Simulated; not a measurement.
# V/AlN/V: the effect of an inserted layer

The clean V/AlN/V junction against two with a changed interface. Both electrodes are V bcc(001); the barrier is AlN rock salt(001) (non-polar). In the first transport cell, after relaxation, the nearest pair of electrode and barrier is V–N at 1.99 Å, along the normal, at the lower face and V–N at 1.99 Å, along the normal, at the upper one. Added layers are forced onto the same net, whatever their own spacing. All share a net of side 2.98 Å, which strains the lower electrode by +0.0 % and the barrier by +3.5 %, against typed lattice constants near PBE's. The first steps treat the bulk electrodes alone.

Calculated with an electronic-structure code; PBE DFT, plane waves, PAW files, in the first sound run; inputs show where later runs differ.

### 1. The starting structure

Symmetry: Im-3m, No. 229, cubic system. The conventional cell has a = 2.980 Å, b = 2.980 Å, c = 2.980 Å, α = 90.00°, β = 90.00°, γ = 90.00°. V has 8 V at 2.58 Å nearest.

### 2. The strained electrode

The electrode is held to the junction's net and relaxed along the normal; its spacing is used for the ideal lead layers.

File input.yaml:

```yaml
crystal:
  lattice:
    - [2.98, 0.0, 0.0]
    - [0.0, 2.98, 0.0]
    - [0.0, 0.0, 2.98]
  atoms:
    - { symbol: V, position: [0.0, 0.0, 0.0] }
    - { symbol: V, position: [0.5, 0.5, 0.5] }
kpoints:
  mp_grid: { grid: [12, 12, 11] }
scf:
  occupations: { method: fermi_dirac, width: 0.1 }
  max_iter: 150
hamiltonian:
  xc: pbe
relax:
  f_tol: 0.01
  max_steps: 40
  cell: { fix: [a, b, angles] }
```

Command:

```console
dft run input.yaml --threads 4 --pin off --max-ram 10240MiB --backend cpu --events-out ev --progress --plain --runs-dir out
```

Numbers of over 12 decimals in the logs are rounded to 6 here.

Output:

```text
Warning: crystal.symmetry: narrowed to the stabiliser of the fixed cell quantities (relax.cell.fix) — unitary ops 96 → 32. The narrowing is safe, since a smaller group never makes results wrong: the run goes on under it, on as many k-points as the starting group would need, or more. Excluded: 64 operations that would move a fixed cell quantity at a test strain (relax.cell.fix fixes a, b, alpha, beta, gamma). The cell can leave their symmetry as it relaxes.
Engine: dft, x86_64-unknown-linux-gnu
Pseudopotentials: kind: paw
Pseudopotential: V, paw, valence charge 13, recommended cutoff 420 eV (normal), V.paw
Functional definition: PBE
  parameter kappa = 0.804
  parameter beta = 0.066725
  exchange = pbe_x(kappa = kappa, mu = beta*pi^2/3)
  correlation = pbe_c(beta = beta)
Crystal: 2 atoms, lattice volume = 26.464 Å³
Basis set: ecut = 420 eV, 485 PW (Γ), exchange–correlation on 40×40×40 points (8 copies of the dense FFT grid, shifted against one another)
Bands: 17, of which v1, the nominal top of the filled ones, is band 13 counted from 1 (12 counted from 0)
Symmetry: 32 space group operations
k-points: 168 of 1584
Non-local potential: V, projectors of the file, l = 0: 3, l = 1: 2, l = 2: 3, l = 3: 1
PAW form: soft (Blöchl's): semilocal exchange-correlation on the pseudo side does not see the compensation charge
PAW one-centre angular grid: V, 590 points (default); XC on 64 Gauss nodes
Initial density: superposition of atomic densities (neutral atoms: chi_scale 0, normalization atom), corrected by the library's trained network
Initial wavefunctions: pseudopotential atomic-orbital guess
Functional: x = pbe(κ = 0.804, μ = 0.219515), c = pbe(β = 0.066725)
SCF iter   1: F=—  HF=-5824.874029 eV  |F-HF|=—  |Δ(HF+E_count)|=         —  Δρ=4.92e-3  dr2=1.83e-3  ethr=1.77e-3  ⟨swp⟩=3.6  Hψ=10402  notcnv=0
preconditioner: auto → none  [metal: Δε(μ)=0.012 eV  Ē_g=3.481 eV  σ=0.100 eV  W_gap=0.03  n_scr=6 (ndim 8)  ℏωp=22.8 eV  f_vac=0.000  D(μ)=3.39/eV (n_scr^D=56)  sad-step TF]
SCF iter   2: F=—  HF=-5824.874293 eV  |F-HF|=—  |Δ(HF+E_count)|=   2.64e-4  Δρ=2.85e-3  dr2=6.37e-4  ethr=7.05e-6  ⟨swp⟩=1.0  Hψ=4200  notcnv=0
SCF iter   3: F=—  HF=-5824.874409 eV  |F-HF|=—  |Δ(HF+E_count)|=   1.16e-4  Δρ=3.47e-4  dr2=2.16e-5  ethr=2.45e-6  ⟨swp⟩=1.0  Hψ=2856  notcnv=0
SCF iter   4: F=—  HF=-5824.874641 eV  |F-HF|=—  |Δ(HF+E_count)|=   2.32e-4  Δρ=1.11e-4  dr2=2.19e-6  ethr=8.32e-8  ⟨swp⟩=2.3  Hψ=4780  notcnv=0
SCF iter   5: F=—  HF=-5824.874641 eV  |F-HF|=—  |Δ(HF+E_count)|=   1.15e-7  Δρ=3.50e-5  dr2=2.20e-7  ethr=8.44e-9  ⟨swp⟩=2.0  Hψ=3639  notcnv=0
SCF iter   6: F=-5824.874641 eV  HF=-5824.874641 eV  |F-HF|=2.53e-9  |Δ(HF+E_count)|=   3.40e-8  Δρ=4.50e-6  dr2=3.67e-9  ethr=3.85e-10  ⟨swp⟩=3.2  Hψ=8072  notcnv=0
SCF 1 converged in 6 iterations: F = -5824.874641 eV  dr2 = 3.67e-9
  greatest PAW one-centre occupation: 1.000 electrons in one spin orbital (limit 2), on the V atom at site 1 (counted from 0), in its partial waves of l = 0
relax step   1: F+E_penalty+E_count = -5824.87464130 eV  Δ(F+E_penalty+E_count) = +0.000e0 eV  max|allowed force component| = 1.479e-30 eV/Å  Δτ_max = 0.0000 Å  P = +3.495 GPa  Ω = 26.464 Å³  fix = [a, b, alpha, beta, gamma]  reactions: a +3.492, b +3.492 GPa  (6 SCF iters, dr2 threshold 1.00e-7 eV, accepted)
Crystal: 2 atoms, lattice volume = 26.803 Å³
Basis set: ecut = 420 eV, 503 PW (Γ), exchange–correlation on 40×40×40 points (8 copies of the dense FFT grid, shifted against one another)
Initial density: handed on by an earlier stage of this run
Initial wavefunctions: those handed on with the density
iter 1 solved again at ethr=9.90e-7 eV; its pass at ethr=3.10e-3 eV (dr2=2.57e-4 eV) is discarded
SCF iter   1: F=—  HF=-5824.877828 eV  |F-HF|=—  |Δ(HF+E_count)|=         —  Δρ=1.49e-3  dr2=2.63e-4  ethr=9.90e-7  ⟨swp⟩=1.8  Hψ=17679  notcnv=0
preconditioner: auto → none  [metal: Δε(μ)=0.001 eV  Ē_g=3.437 eV  σ=0.100 eV  W_gap=0.00  n_scr=6 (ndim 8)  ℏωp=22.7 eV  f_vac=0.000  D(μ)=3.44/eV (n_scr^D=56)]
SCF iter   2: F=—  HF=-5824.877822 eV  |F-HF|=—  |Δ(HF+E_count)|=   5.92e-6  Δρ=6.95e-4  dr2=3.27e-5  ethr=9.90e-7  ⟨swp⟩=2.1  Hψ=3936  notcnv=0
SCF iter   3: F=—  HF=-5824.878078 eV  |F-HF|=—  |Δ(HF+E_count)|=   2.56e-4  Δρ=2.09e-4  dr2=3.79e-6  ethr=1.26e-7  ⟨swp⟩=2.1  Hψ=3733  notcnv=0
iter 4 did not close the SCF: its close was put off for the readings that it lacked (scf_convergence_deferred on its scf_iter line)
SCF iter   4: F=-5824.878079 eV  HF=-5824.878079 eV  |F-HF|=3.25e-8  |Δ(HF+E_count)|=   1.36e-6  Δρ=1.95e-5  dr2=7.69e-8  ethr=1.46e-8  ⟨swp⟩=2.1  Hψ=4887  notcnv=0
iter 5 did not close the SCF: its close was put off for the readings that it lacked (scf_convergence_deferred on its scf_iter line)
SCF iter   5: F=-5824.878079 eV  HF=-5824.878079 eV  |F-HF|=5.46e-11  |Δ(HF+E_count)|=   1.47e-8  Δρ=8.01e-7  dr2=8.37e-11  ethr=2.96e-10  ⟨swp⟩=2.0  Hψ=3597  notcnv=0
SCF iter   6: F=-5824.878079 eV  HF=-5824.878079 eV  |F-HF|=9.09e-13  |Δ(HF+E_count)|=  6.91e-11  Δρ=1.42e-7  dr2=2.32e-12  ethr=1.00e-12  ⟨swp⟩=1.0  Hψ=7271  notcnv=0
SCF 2 converged in 6 iterations: F = -5824.878079 eV  dr2 = 2.32e-12
relax step   2: F+E_penalty+E_count = -5824.87807939 eV  Δ(F+E_penalty+E_count) = -3.438e-3 eV  max|allowed force component| = 1.578e-30 eV/Å  Δτ_max = 0.0000 Å  P = +1.100 GPa  Ω = 26.803 Å³  energy of the carried Pulay correction = -1.974e-4 eV  fix = [a, b, alpha, beta, gamma]  reactions: a +1.662, b +1.662 GPa  (6 SCF iters, dr2 threshold 2.00e-7 eV, accepted)
Basis set: ecut = 420 eV, 503 PW (Γ), exchange–correlation on 40×40×48 points (8 copies of the dense FFT grid, shifted against one another)
Initial wavefunctions: pseudopotential atomic-orbital guess (no wavefunctions were taken with the density)
iter 1 solved again at ethr=4.02e-10 eV; its pass at ethr=3.10e-3 eV (dr2=1.04e-7 eV) is discarded
SCF iter   1: F=—  HF=-5824.878111 eV  |F-HF|=—  |Δ(HF+E_count)|=         —  Δρ=8.91e-5  dr2=6.58e-8  ethr=4.02e-10  ⟨swp⟩=3.0  Hψ=19223  notcnv=0
preconditioner: auto → none  [metal: Δε(μ)=0.005 eV  Ē_g=3.441 eV  σ=0.100 eV  W_gap=0.01  n_scr=6 (ndim 8)  ℏωp=22.7 eV  f_vac=0.000  D(μ)=3.43/eV (n_scr^D=56)]
SCF iter   2: F=—  HF=-5824.878279 eV  |F-HF|=—  |Δ(HF+E_count)|=   1.68e-4  Δρ=4.46e-5  dr2=1.98e-8  ethr=2.53e-10  ⟨swp⟩=3.0  Hψ=5229  notcnv=0
SCF iter   3: F=—  HF=-5824.878280 eV  |F-HF|=—  |Δ(HF+E_count)|=   8.37e-7  Δρ=6.45e-6  dr2=5.10e-9  ethr=7.62e-11  ⟨swp⟩=2.0  Hψ=3654  notcnv=0
SCF iter   4: F=—  HF=-5824.878280 eV  |F-HF|=—  |Δ(HF+E_count)|=   6.48e-9  Δρ=7.54e-7  dr2=5.34e-11  ethr=1.96e-11  ⟨swp⟩=3.0  Hψ=5394  notcnv=0
iter 5 did not close the SCF: its close was put off for the readings that it lacked (scf_convergence_deferred on its scf_iter line)
SCF iter   5: F=-5824.878280 eV  HF=-5824.878280 eV  |F-HF|=1.82e-12  |Δ(HF+E_count)|=  1.26e-10  Δρ=1.03e-7  dr2=1.88e-12  ethr=1.00e-12  ⟨swp⟩=1.0  Hψ=2858  notcnv=0
SCF iter   6: F=-5824.878280 eV  HF=-5824.878280 eV  |F-HF|=0.00e0  |Δ(HF+E_count)|=    0.00e0  Δρ=2.90e-8  dr2=1.25e-13  ethr=1.00e-12  ⟨swp⟩=3.0  Hψ=9112  notcnv=0
SCF 3 converged in 6 iterations: F = -5824.878280 eV  dr2 = 1.25e-13
relax step   3: F+E_penalty+E_count = -5824.87827975 eV  Δ(F+E_penalty+E_count) = -2.004e-4 eV  max|allowed force component| = 1.972e-30 eV/Å  Δτ_max = 0.0000 Å  P = +1.101 GPa  Ω = 26.803 Å³  fix = [a, b, alpha, beta, gamma]  reactions: a +1.661, b +1.661 GPa  stress off target by 1.83e-2 GPa on what of the cell is left free  SCF on the basis re-selected at this cell (its energy is not comparable with the rows above)  (6 SCF iters)
basis re-selected at this cell: Δ(F+E_penalty+E_count) = -2.004e-4 eV, ΔP = +0.001 GPa vs the last step (what re-selecting the basis moved, of the pressure what is left beyond the Pulay correction that the steps carried, after the strain that the cell walked since its last selection, with what the two solves' SCF thresholds leave and, on support functions, any second-order correction that the steps lacked; it is no measure of the basis error at this ecutwfc). The dense FFT grid was sized anew with the basis: this SCF ran on 20×20×24 points, the steps before it on 20×20×20, so part of this shift can come from that change (see relax.cell in the input reference). [rest of the remark cut]
SCF converged after 6 iterations
Free energy (F): -5824.878280 eV
Harris-Foulkes:  -5824.878280 eV  (|F-HF|=0.00e0)
Internal energy: -5824.765932 eV  (E = F + TS)
E sigma→0 (E₀):  -5824.822106 eV
Entropy (-TS):   -0.112347 eV (-56.174 meV/atom)
Fermi energy:    16.651979 eV
--- Per-component energies (eV) ---
  E_band       = -286.022864
  E_kinetic    = 673.263810
  E_local      = -1780.448336  (includes V_loc(G=0)·N_el)
  E_nonlocal   = -91.127707
  E_hartree    = 819.496648
  E_xc         = -261.148930
  E_vxc        = -331.096688  (∫ρ·V_xc dr)
  E_paw        = -2225.511663  (= ΣΔE_a)
  E_vpaw       = -395.607737  (= ΣTr[D̂ρ^β])
  E_aug_tail   = 0.000513  (compensation charges beyond the density's cutoff)
  E_ewald      = -2959.290268
  E_smearing   = -0.112347  (= −TS)
  E_closure    = -0.000000  (closes the sum)
  Σ components = -5824.878280   (vs F -5824.878280, Δ=0.00e0)
--- Forces (eV/Å), atoms counted from 1 ---
  atom   1  V      0.00000000     0.00000000     0.00000000
  atom   2  V      0.00000000     0.00000000     0.00000000
  max |Σ_I F_I| component: 2.45e-29 eV/Å
--- Stress (GPa, compression-positive) ---
        1.661287      -0.000000       0.000000
       -0.000000       1.661287       0.000000
        0.000000       0.000000      -0.018295
  P = ⅓ Tr σ = 1.1014 GPa (11.014 kbar)
--- Relaxed structure (2 steps of the walk, 2 accepted, 1 SCFs on fresh bases) ---
  F+E_penalty+E_count = -5824.87827975 eV   max|allowed force component| = 1.972e-30 eV/Å   (the final SCF, on the basis selected at the relaxed cell)
  cell:  # Å, volume = 26.8027 Å³
    - [2.98, 0, 0.0]
    - [0, 2.98, 0.0]
    - [0.0, 0.0, 3.018189]
  atoms:
    - { symbol: V, position: [0.0, 0.0, 0.0] }
    - { symbol: V, position: [0.5, 0.5, 0.500000] }
```

The job ended after 8.7 s (4 threads of AMD EPYC 7R13 (Zen 3), shared host; peak memory 0.43 GiB; 12 s of CPU time).

This run has no spin polarisation, although V can carry a moment.

The steps of the relaxation:

```
step  energy less that of the first step (eV)  largest force component (eV/Å)  pressure (GPa)  volume (Å³)
   1                                   0.0000                          0.0000            3.49        26.46
   2                                  -0.0034                          0.0000            1.10        26.80
  3*                                  -0.0036                          0.0000            1.10        26.80
```

Relaxation steps marked * repeat the geometry before them on a plane-wave basis chosen anew for their cell, so energy and pressure can jump there.

```
     cell as run  before  after  change
           a (Å)   2.980  2.980  +0.0 %
           b (Å)   2.980  2.980  +0.0 %
           c (Å)   2.980  3.018  +1.3 %
volume (Å³/atom)   13.23  13.40  +1.3 %
```

The relaxed structure:

```
V
1.0
     2.98000    0.00000    0.00000
     0.00000    2.98000    0.00000
     0.00000    0.00000    3.01819
V
2
Direct
  0.00000 0.00000 0.00000
  0.50000 0.50000 0.50000
```

This step gave:

| Item | Value |
| --- | --- |
| free energy | -5824.8783 eV |
| Fermi energy | 16.65 eV |
| pressure | 1.101 GPa |

(Part 1 of 7 ends here.)

[Logs are printed without paths, hosts, clocks, repeated set-up lines and the standing remarks that a program may print on its own settings, such as how far it seeks lower states.]

[Hosts, paths, dates, database ids (printed as entryN), source tags and the programs' standing remarks are cut or masked in the printed files.]
